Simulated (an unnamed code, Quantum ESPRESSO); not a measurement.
# Gate doping of F-SiSi-F chair, 1 layer, part 3 of 6

Aim: where the induced charge goes and how the bands change when F-SiSi-F chair, 1 layer is doped by a gate.

Quantum ESPRESSO 7.5; plane-wave DFT, PBE, GBRV ultrasoft pseudopotentials; geometry by the unnamed code with PAW datasets.

So far. Step 3 (Ground state: neutral sheet, no gate): The run needed 13 iterations to bring the estimated error under 1e-07 Ry.

### 6. Band structure: neutral sheet, no gate

The density is frozen and the levels are solved along a path.

Input file g0.bands.in:

```
&control
  prefix = 'g0.bands'
  outdir = './out'
  pseudo_dir = './pseudo'
  calculation = 'bands'
  tefield = .true.
  dipfield = .true.
/
&system
  ibrav = 0
  nat = 4
  ntyp = 2
  ecutwfc = 40
  ecutrho = 200
  occupations = 'smearing'
  smearing = 'fd'
  degauss = 0.004
  edir = 3
  emaxpos = 0.210222
  eopreg = 0.01
  eamp = 0.0
  nbnd = 17
/
&electrons
  conv_thr = 1e-07
  mixing_beta = 0.4
  electron_maxstep = 120
  mixing_mode = 'local-TF'
/
ATOMIC_SPECIES
  F   18.9984  f_pbe_v1.4.uspp.F.UPF
  Si  28.0850  si_pbe_v1.uspp.F.UPF
CELL_PARAMETERS angstrom
  3.96635356955569 0.00000000000000 0.00000000000000
  -1.98317678477785 3.43496295162632 -0.00000000000000
  0.00000000000000 -0.00000000000000 26.10000000000000
ATOMIC_POSITIONS crystal
  F   0.666666666667 0.333333333333 0.424219037566
  Si  0.666666666667 0.333333333333 0.486577139182
  Si  0.333333333333 0.666666666667 0.513422877535
  F   0.333333333333 0.666666666667 0.575780945716
K_POINTS crystal_b
4
  0.0000000000 0.0000000000 0.0000000000 14
  0.5000000000 0.0000000000 0.0000000000 14
  0.3333333333 0.3333333333 0.0000000000 14
  0.0000000000 0.0000000000 0.0000000000 1
```

Command:

```sh
$ cp -r out/g0.save out/g0.bands.save
$ cp out/g0.xml out/g0.bands.xml
$ OMP_NUM_THREADS=1 mpirun -n 4 pw.x -nk 4 -in g0.bands.in > g0.bands.out
```

The log of the run:

```text
[banner, memory and clock lines left out]
Program PWSCF v.7.5 starts

          URL

     Presently no symmetry can be used with electric field

     Atomic positions and unit cell read from directory:
     ./out/g0.bands.save/

     G-vector sticks info

     bravais-lattice index     =            0
     lattice parameter (alat)  =       7.4953  a.u.
     unit-cell volume          =    2399.6649 (a.u.)^3
     number of atoms/cell      =            4
     number of atomic types    =            2
     number of electrons       =        22.00
     number of Kohn-Sham states=           17
     kinetic-energy cutoff     =      40.0000  Ry
     charge density cutoff     =     200.0000  Ry
     Exchange-correlation= SLA  PW   PBE  PBE
                           (   1   4   3   4   0   0   0)

     celldm(1)=   7.495322  celldm(2)=   0.000000  celldm(3)=   0.000000
     celldm(4)=   0.000000  celldm(5)=   0.000000  celldm(6)=   0.000000

     crystal axes: (cart. coord. in units of alat)
               a(1) = (   1.000000   0.000000   0.000000 )
               a(2) = (  -0.500000   0.866025  -0.000000 )
               a(3) = (   0.000000  -0.000000   6.580351 )

     reciprocal axes: (cart. coord. in units 2 pi/alat)
               b(1) = (  1.000000  0.577350  0.000000 )
               b(2) = ( -0.000000  1.154701  0.000000 )
               b(3) = ( -0.000000  0.000000  0.151968 )

     PseudoPot. # 1 for F  read from file:
     ./pseudo/f_pbe_v1.4.uspp.F.UPF
     Pseudo is Ultrasoft, Zval =  7.0
     Generated by new atomic code, or converted to UPF format
     Using radial grid of  799 points,  4 beta functions with:
                l(1) =   0
                l(2) =   0
                l(3) =   1
                l(4) =   1
     Q(r) pseudized with  8 coefficients,  rinner =    0.950   0.950   0.950

     PseudoPot. # 2 for Si read from file:
     ./pseudo/si_pbe_v1.uspp.F.UPF
     Pseudo is Ultrasoft + core correction, Zval =  4.0
     Generated by new atomic code, or converted to UPF format
     Using radial grid of  899 points,  6 beta functions with:
                l(1) =   0
                l(2) =   0
                l(3) =   1
                l(4) =   1
                l(5) =   2
                l(6) =   2
     Q(r) pseudized with  8 coefficients,  rinner =    0.900   0.900   0.900
                                                       0.900   0.900

     atomic species   valence    mass     pseudopotential
     F                 7.00    18.99840     F ( 1.00)
     Si                4.00    28.08500     Si( 1.00)

     No symmetry found

   Cartesian axes

     site n.     atom                  positions (alat units)
         1        F      tau(   1) = (   0.5000000   0.2886751   2.7915103  )
         2        Si     tau(   2) = (   0.5000000   0.2886751   3.2018485  )
         3        Si     tau(   3) = (  -0.0000000   0.5773503   3.3785029  )
         4        F      tau(   4) = (  -0.0000000   0.5773503   3.7888409  )

     number of k points=    43  Fermi-Dirac smearing, width (Ry)=  0.0040
                       cart. coord. in units 2pi/alat
        k(    1) = (   0.0000000   0.0000000   0.0000000), wk =   0.0465116
        k(    2) = (   0.0357143   0.0206197   0.0000000), wk =   0.0465116
        k(    3) = (   0.0714286   0.0412393   0.0000000), wk =   0.0465116
        k(    4) = (   0.1071429   0.0618590   0.0000000), wk =   0.0465116
        k(    5) = (   0.1428571   0.0824786   0.0000000), wk =   0.0465116
        k(    6) = (   0.1785714   0.1030983   0.0000000), wk =   0.0465116
        k(    7) = (   0.2142857   0.1237179   0.0000000), wk =   0.0465116
        k(    8) = (   0.2500000   0.1443376   0.0000000), wk =   0.0465116
        k(    9) = (   0.2857143   0.1649572   0.0000000), wk =   0.0465116
        k(   10) = (   0.3214286   0.1855769   0.0000000), wk =   0.0465116
        k(   11) = (   0.3571429   0.2061965   0.0000000), wk =   0.0465116
        k(   12) = (   0.3928571   0.2268162   0.0000000), wk =   0.0465116
        k(   13) = (   0.4285714   0.2474358   0.0000000), wk =   0.0465116
        k(   14) = (   0.4642857   0.2680555   0.0000000), wk =   0.0465116
        k(   15) = (   0.5000000   0.2886751   0.0000000), wk =   0.0465116
        k(   16) = (   0.4880952   0.3092948   0.0000000), wk =   0.0465116
        k(   17) = (   0.4761905   0.3299144   0.0000000), wk =   0.0465116
        k(   18) = (   0.4642857   0.3505341   0.0000000), wk =   0.0465116
        k(   19) = (   0.4523810   0.3711537   0.0000000), wk =   0.0465116
        k(   20) = (   0.4404762   0.3917734   0.0000000), wk =   0.0465116
        k(   21) = (   0.4285714   0.4123930   0.0000000), wk =   0.0465116
        k(   22) = (   0.4166667   0.4330127   0.0000000), wk =   0.0465116
        k(   23) = (   0.4047619   0.4536324   0.0000000), wk =   0.0465116
        k(   24) = (   0.3928571   0.4742520   0.0000000), wk =   0.0465116
        k(   25) = (   0.3809524   0.4948717   0.0000000), wk =   0.0465116
        k(   26) = (   0.3690476   0.5154913   0.0000000), wk =   0.0465116
        k(   27) = (   0.3571429   0.5361110   0.0000000), wk =   0.0465116
        k(   28) = (   0.3452381   0.5567306   0.0000000), wk =   0.0465116
        k(   29) = (   0.3333333   0.5773503   0.0000000), wk =   0.0465116
        k(   30) = (   0.3095238   0.5361110   0.0000000), wk =   0.0465116
        k(   31) = (   0.2857143   0.4948717   0.0000000), wk =   0.0465116
        k(   32) = (   0.2619048   0.4536324   0.0000000), wk =   0.0465116
        k(   33) = (   0.2380952   0.4123930   0.0000000), wk =   0.0465116
        k(   34) = (   0.2142857   0.3711537   0.0000000), wk =   0.0465116
        k(   35) = (   0.1904762   0.3299144   0.0000000), wk =   0.0465116
        k(   36) = (   0.1666667   0.2886751   0.0000000), wk =   0.0465116
        k(   37) = (   0.1428571   0.2474358   0.0000000), wk =   0.0465116
        k(   38) = (   0.1190476   0.2061965   0.0000000), wk =   0.0465116
        k(   39) = (   0.0952381   0.1649572   0.0000000), wk =   0.0465116
        k(   40) = (   0.0714286   0.1237179   0.0000000), wk =   0.0465116
        k(   41) = (   0.0476190   0.0824786   0.0000000), wk =   0.0465116
        k(   42) = (   0.0238095   0.0412393   0.0000000), wk =   0.0465116
        k(   43) = (   0.0000000   0.0000000   0.0000000), wk =   0.0465116

     Dense  grid:   114499 G-vectors     FFT dimensions: (  36,  36, 225)

     Smooth grid:    81739 G-vectors     FFT dimensions: (  32,  32, 200)

     The potential is recalculated from file :
     ./out/g0.bands.save/charge-density

     negative rho (up, down):  1.305E-03 0.000E+00

     Adding external electric field

[...]
-9.4112  -6.9790  -5.2105  -2.8836  -1.5628   1.2318   1.7869   1.9063
     2.3449

          k = 0.2857 0.1650 0.0000 ( 10303 PWs)   bands (ev):

   -28.9384 -28.9222 -14.0487 -11.8388 -10.4149 -10.1031  -9.7900  -9.5419
    -9.3805  -7.3258  -5.3191  -2.7923  -1.5786   1.7342   1.9676   2.1231
     2.4830

          k = 0.3214 0.1856 0.0000 ( 10279 PWs)   bands (ev):

   -28.9356 -28.9213 -13.8854 -11.9017 -10.4544 -10.1796  -9.8107  -9.5475
    -9.3455  -7.6339  -5.4138  -2.7486  -1.5128   1.6439   2.2508   2.3754
     2.7951

          k = 0.3571 0.2062 0.0000 ( 10255 PWs)   bands (ev):

   -28.9330 -28.9205 -13.7144 -11.9825 -10.4961 -10.2445  -9.8290  -9.5527
    -9.3067  -7.8985  -5.4929  -2.7468  -1.3706   1.2684   2.6775   2.7526
     3.0955

          k = 0.3929 0.2268 0.0000 ( 10243 PWs)   bands (ev):

   -28.9307 -28.9200 -13.5435 -12.0793 -10.5371 -10.2940  -9.8442  -9.5572
    -9.2657  -8.1154  -5.5552  -2.7677  -1.1734   0.9047   3.0047   3.1837
     3.4153

          k = 0.4286 0.2474 0.0000 ( 10227 PWs)   bands (ev):

   -28.9289 -28.9197 -13.3861 -12.1824 -10.5720 -10.3274  -9.8556  -9.5606
    -9.2261  -8.2802  -5.6001  -2.7934  -0.9474   0.5682   3.3512   3.4725
     3.7576

          k = 0.4643 0.2681 0.0000 ( 10195 PWs)   bands (ev):

   -28.9277 -28.9196 -13.2661 -12.2696 -10.5952 -10.3465  -9.8627  -9.5627
    -9.1953  -8.3856  -5.6272  -2.8126  -0.7314   0.2890   3.6104   3.7047
     4.1078

          k = 0.5000 0.2887 0.0000 ( 10186 PWs)   bands (ev):

   -28.9273 -28.9196 -13.2189 -12.3059 -10.6033 -10.3527  -9.8651  -9.5634
    -9.1833  -8.4224  -5.6362  -2.8196  -0.6240   0.1610   3.6481   4.0219
     4.0366

          k = 0.4881 0.3093 0.0000 ( 10212 PWs)   bands (ev):

   -28.9273 -28.9196 -13.2158 -12.3067 -10.6018 -10.3526  -9.8684  -9.5660
    -9.1799  -8.4231  -5.6653  -2.7777  -0.6168   0.1630   3.6065   4.0272
     4.0363

          k = 0.4762 0.3299 0.0000 ( 10206 PWs)   bands (ev):

   -28.9271 -28.9196 -13.2062 -12.3094 -10.5973 -10.3522  -9.8783  -9.5736
    -9.1697  -8.4250  -5.7469  -2.6576  -0.5949   0.1689   3.4956   4.0339
     4.0350

          k = 0.4643 0.3505 0.0000 ( 10214 PWs)   bands (ev):

   -28.9269 -28.9196 -13.1904 -12.3140 -10.5897 -10.3516  -9.8946  -9.5851
    -9.1536  -8.4285  -5.8676  -2.4736  -0.5574   0.1783   3.3388   4.0248
     4.0324

          k = 0.4524 0.3712 0.0000 ( 10212 PWs)   bands (ev):

   -28.9266 -28.9196 -13.1684 -12.3210 -10.5792 -10.3509  -9.9171  -9.5996
    -9.1324  -8.4340  -6.0120  -2.2422  -0.5027   0.1905   3.1536   3.9980
     4.0050

          k = 0.4405 0.3918 0.0000 ( 10208 PWs)   bands (ev):

   -28.9262 -28.9196 -13.1403 -12.3307 -10.5656 -10.3501  -9.9452  -9.6157
    -9.1072  -8.4422  -6.1669  -1.9794  -0.4277   0.2045   2.9526   3.9345
     3.9362

          k = 0.4286 0.4124 0.0000 ( 10194 PWs)   bands (ev):

   -28.9258 -28.9196 -13.1063 -12.3438 -10.5492 -10.3493  -9.9786  -9.6325
    -9.0784  -8.4538  -6.3218  -1.7001  -0.3272   0.2187   2.7450   3.8135
     3.8195

          k = 0.4167 0.4330 0.0000 ( 10222 PWs)   bands (ev):

   -28.9253 -28.9196 -13.0666 -12.3610 -10.5299 -10.3487 -10.0165  -9.6492
    -9.0467  -8.4697  -6.4690  -1.4198  -0.1931   0.2308   2.5382   3.6332
     3.6649

          k = 0.4048 0.4536 0.0000 ( 10210 PWs)   bands (ev):

   -28.9247 -28.9197 -13.0215 -12.3830 -10.5078 -10.3482 -10.0580  -9.6648
    -9.0121  -8.4909  -6.6028  -1.1548  -0.0145   0.2376   2.3394   3.4126
     3.4865

          k = 0.3929 0.4743 0.0000 ( 10200 PWs)   bands (ev):

   -28.9241 -28.9198 -12.9713 -12.4107 -10.4831 -10.3479 -10.1021  -9.6789
    -8.9750  -8.5182  -6.7189  -0.9190   0.2181   0.2347   2.1556   3.1726
     3.2949

          k = 0.3810 0.4949 0.0000 ( 10198 PWs)   bands (ev):

   -28.9236 -28.9199 -12.9163 -12.4448 -10.4560 -10.3478 -10.1475  -9.6910
    -8.9351  -8.5520  -6.8147  -0.7174   0.2164   0.5053   1.9943   2.9268
     3.0964

          k = 0.3690 0.5155 0.0000 ( 10220 PWs)   bands (ev):

   -28.9230 -28.9201 -12.8571 -12.4861 -10.4267 -10.3479 -10.1929  -9.7006
    -8.8923  -8.5923  -6.8885  -0.5444   0.1765   0.8367   1.8633   2.6847
     2.8950

          k = 0.3571 0.5361 0.0000 ( 10222 PWs)   bands (ev):

   -28.9224 -28.9204 -12.7940 -12.5353 -10.3960 -10.3480 -10.2366  -9.7076
    -8.8465  -8.6385  -6.9400  -0.3906   0.1095   1.1931   1.7689   2.4576
     2.6933

          k = 0.3452 0.5567 0.0000 ( 10216 PWs)   bands (ev):

   -28.9218 -28.9208 -12.7277 -12.5928 -10.3655 -10.3480 -10.2758  -9.7118
    -8.7971  -8.6895  -6.9699  -0.2476   0.0132   1.5335   1.7139   2.2778
     2.4930

          k = 0.3333 0.5774 0.0000 ( 10218 PWs)   bands (ev):

   -28.9215 -28.9210 -12.6589 -12.6585 -10.3476 -10.3474 -10.2974  -9.7132
    -8.7439  -8.7437  -6.9795  -0.1103  -0.1103   1.6966   1.7010   2.2955
     2.2957

          k = 0.3095 0.5361 0.0000 ( 10204 PWs)   bands (ev):

   -28.9225 -28.9204 -12.8148 -12.5156 -10.3922 -10.3435 -10.2427  -9.7080
    -8.8563  -8.6232  -6.9446  -0.4177   0.1561   1.4167   1.7449   1.9230
     2.9965

          k = 0.2857 0.4949 0.0000 ( 10222 PWs)   bands (ev):

   -28.9241 -28.9198 -12.9990 -12.3711 -10.4344 -10.3324 -10.1671  -9.6938
    -8.9658  -8.4799  -6.8487  -0.7676   0.3935   1.0738   1.5253   1.9249
     3.6721

          k = 0.2619 0.4536 0.0000 ( 10184 PWs)   bands (ev):

   -28.9262 -28.9195 -13.2029 -12.2319 -10.4568 -10.3103 -10.0907  -9.6732
    -9.0661  -8.3082  -6.7028  -1.1287   0.4244   0.9775   1.1802   2.1291
     3.5793

          k = 0.2381 0.4124 0.0000 ( 10194 PWs)   bands (ev):

   -28.9287 -28.9196 -13.4169 -12.1047 -10.4611 -10.2743 -10.0172  -9.6489
    -9.1548  -8.1023  -6.5154  -1.4838   0.1778   0.8538   1.2138   2.3705
     3.1977

          k = 0.2143 0.3712 0.0000 ( 10245 PWs)   bands (ev):

   -28.9316 -28.9201 -13.6317 -11.9949 -10.4508 -10.2228  -9.9491  -9.6236
    -9.2314  -7.8570  -6.2942  -1.8236  -0.0978   0.5507   1.5391   2.6208
     2.8144

          k = 0.1905 0.3299 0.0000 ( 10251 PWs)   bands (ev):

   -28.9347 -28.9210 -13.8393 -11.9056 -10.4296 -10.1567  -9.8879  -9.5991
    -9.2965  -7.5688  -6.0469  -2.1431  -0.3436   0.2730   1.8926   2.4650
     2.8034

          k = 0.1667 0.2887 0.0000 ( 10271 PWs)   bands (ev):

   -28.9380 -28.9221 -14.0333 -11.8370 -10.4012 -10.0793  -9.8344  -9.5769
    -9.3511  -7.2360  -5.7828  -2.4389  -0.5471   0.0222   2.0818   2.3380
     2.5613

          k = 0.1429 0.2474 0.0000 ( 10293 PWs)   bands (ev):

   -28.9413 -28.9233 -14.2090 -11.7871 -10.3690  -9.9956  -9.7889  -9.5579
    -9.3962  -6.8603  -5.5131  -2.7092  -0.7029  -0.1998   1.8270   2.2451
     2.4170

          k = 0.1190 0.2062 0.0000 ( 10311 PWs)   bands (ev):

   -28.9445 -28.9247 -14.3625 -11.7524 -10.3359  -9.9114  -9.7510  -9.5425
    -9.4330  -6.4461  -5.2510  -2.9535  -0.8083  -0.3913   1.5836   1.6278
     2.1120

          k = 0.0952 0.1650 0.0000 ( 10295 PWs)   bands (ev):

   -28.9474 -28.9260 -14.4912 -11.7293 -10.3047  -9.8324  -9.7204  -9.5307
    -9.4624  -6.0023  -5.0115  -3.1727  -0.8637  -0.5508   0.9099   1.3779
     1.9203

          k = 0.0714 0.1237 0.0000 ( 10287 PWs)   bands (ev):

   -28.9498 -28.9272 -14.5931 -11.7147 -10.2777  -9.7640  -9.6965  -9.5225
    -9.4850  -5.5437  -4.8092  -3.3716  -0.8749  -0.6768   0.2402   1.2132
     1.7754

          k = 0.0476 0.0825 0.0000 ( 10283 PWs)   bands (ev):

   -28.9516 -28.9281 -14.6668 -11.7061 -10.2571  -9.7106  -9.6791  -9.5177
    -9.5014  -5.0964  -4.6565  -3.5593  -0.8563  -0.7684  -0.3205   1.0918
     1.6726

          k = 0.0238 0.0412 0.0000 ( 10273 PWs)   bands (ev):

   -28.9527 -28.9286 -14.7114 -11.7016 -10.2441  -9.6765  -9.6683  -9.5154
    -9.5115  -4.7127  -4.5621  -3.7403  -0.8299  -0.8275  -0.7029   1.0169
     1.6110

          k = 0.0000 0.0000 0.0000 ( 10257 PWs)   bands (ev):

   -28.9531 -28.9288 -14.7263 -11.7002 -10.2397  -9.6646  -9.6646  -9.5148
    -9.5148  -4.5303  -4.5303  -3.8441  -0.8713  -0.8178  -0.8178   0.9914
     1.5905

     XML data file, pseudopotentials, collected wavefunctions

[key lines of the parts left out:]
Dipole field         -0.0000 Ry au,
```

Numbers from this step:

```
valence top, on the run's zero       : -4.530 eV
conduction bottom, on the run's zero : -3.844 eV
gap by band count                    : 0.6862 eV
```

Band numbers count within the set of bands kept for display. The electronic bands at the labelled points (eV, zero at the highest filled level of the SCF mesh; v1 is the highest filled band, c1 the lowest empty one):

```csv
point,v4,v3,v2,v1,c1,c2,c3,c4
Γ,-4.98,-4.98,0.00,0.00,0.69,3.66,3.71,3.71
halfway,-5.01,-4.88,-2.45,-0.68,1.65,2.97,5.76,6.32
M,-5.03,-4.65,-3.89,-1.11,1.71,3.91,4.69,8.18
halfway,-5.12,-4.52,-3.94,-1.94,3.11,4.34,4.76,7.07
K,-5.18,-4.21,-4.21,-2.45,4.42,4.42,6.23,6.23
halfway,-5.05,-4.82,-2.70,-1.25,2.09,3.98,4.55,6.61
Γ,-4.98,-4.98,0.00,0.00,0.69,3.66,3.71,3.71
```

Along this path the valence top lies at Γ and the conduction bottom at Γ.

[end of part 3 of 6]

[Logs are printed without paths, hosts, clocks, repeated set-up lines and the standing remarks that a program may print on its own settings, such as how far it seeks lower states.]

[Hosts, paths, dates, database ids (printed as entryN), source tags and the programs' standing remarks are cut or masked in the printed files.]

[Maps of the electrostatic potential energy from the unnamed code leave out the sawtooth potential of an applied field or a dipole correction, so their vacuum need not be flat; planar profiles and work functions include it.]
